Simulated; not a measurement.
Entries from a set of simulations; values are calculated unless marked as measured.

```cif
data_mo
_symmetry_space_group_name_H-M 'P 1'
_symmetry_Int_Tables_number 1
_cell_length_a 13.1200
_cell_length_b 13.1200
_cell_length_c 3.0637
_cell_angle_alpha 90.000
_cell_angle_beta 90.000
_cell_angle_gamma 90.000
_cell_volume 527.37
loop_
_atom_site_label
_atom_site_type_symbol
_atom_site_fract_x
_atom_site_fract_y
_atom_site_fract_z
_atom_site_occupancy
Mo1 Mo 0.37094 0.27057 0.00000 1
Mo2 Mo 0.37776 0.50000 0.00000 1
Mo3 Mo 0.37094 0.72943 0.00000 1
Mo4 Mo 0.62906 0.27057 0.00000 1
Mo5 Mo 0.62224 0.50000 0.00000 1
Mo6 Mo 0.62906 0.72943 0.00000 1
Mo7 Mo 0.27057 0.37094 0.50000 1
Mo8 Mo 0.27057 0.62906 0.50000 1
Mo9 Mo 0.50000 0.37776 0.50000 1
Mo10 Mo 0.50000 0.62224 0.50000 1
Mo11 Mo 0.72943 0.37094 0.50000 1
Mo12 Mo 0.72943 0.62906 0.50000 1
_calc_subject 'Mo wire along [100], 12 atoms a period: bands along the axis'
_calc_method 'DFT PBE, plane waves, PAW; relaxation of a wire's period; PAW set soft_1 (and 1 further level or step)'
_calc_program 'unnamed code'
_calc_settings_of_one_run 'cutoff 420 eV, 1×1×26 k-mesh, Fermi-Dirac occupations, smearing width 0.05 eV, PAW set soft 1'
_calc_cost '2 runs, 2.6 min in all on 4 threads of Arm Neoverse V2, shared host (the runs of this entry)'
_calc_notes 'Values taken over the cell’s volume include its vacuum.'
_calc_cell_length_pbe '3.064 Å'
_calc_ballistic_conductance_by_band_crossings_a_lower_bound_pbe '10 G₀'
```

[Logs are printed without paths, hosts, clocks, repeated set-up lines and the standing remarks that a program may print on its own settings, such as how far it seeks lower states.]

[Hosts, paths, dates, database ids (printed as entryN), source tags and the programs' standing remarks are cut or masked in the printed files.]
